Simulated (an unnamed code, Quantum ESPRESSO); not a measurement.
# S on fcc sites of Pd(111): the work function of the upper face at a withheld member of a series

Method. Quantum ESPRESSO 7.5, PBE, GBRV ultrasoft. Slabs of 3 layers, covered on the upper face; adsorbates and the top layer relax in a periodic cell, the rest is held (the clean slab relaxes both outer layers); a run under open boundaries (ESM, bc1) gives both vacuum levels. Cells of one to 9 surface sites carry the coverages, on meshes of like density; cold smearing of 0.02 Ry. The slabs take the lattice constants of the bulk relaxed by the same program. The series steps the coverage.

```
 coverage  work function of the upper face (eV)
     0 ML                                 5.234
0.1111 ML                                 5.265
  0.25 ML                                 5.308
0.3333 ML                                 5.298
   0.5 ML                                 5.074
0.6667 ML                                 4.943
  0.75 ML                                 4.962
     1 ML                                 4.896
```

One more run was made and is withheld. What is the work function of the upper face at 0.1667 ML?

**Worked estimate.** The rows at 0.1111 ML and 0.25 ML give a slope of (5.308 − (5.265))/(0.25 − (0.1111)) = 0.3096, so a straight line gives 5.282 eV. A parabola through these and the row at 0 ML gives 5.282 eV.

**Check.** 5.293 eV. The line misses by −0.011 and the parabola by −0.011 eV. Neither catches the point well; the series is not smooth on this step.

Caveats: Thin slabs, one site and one ordered pattern a coverage; no reconstruction or subsurface sites; meshes differ a little between cells.

Wall times in the study that this comes from, which may hold more runs than are used here (Quantum ESPRESSO's pw.x, PBE, 3 to 28 atoms, k-mesh 3×3×1 to 9×9×1, cutoff 40 Ry), all on 16 MPI ranks of Arm Neoverse V1, shared host:

| run | runs | wall time |
| --- | --- | --- |
| relaxation of atoms | 9 | 4 s to 27 min each |
| SCF | 9 | 8.7 s to 7.8 min each |

[Logs are printed without paths, hosts, clocks, repeated set-up lines and the standing remarks that a program may print on its own settings, such as how far it seeks lower states.]
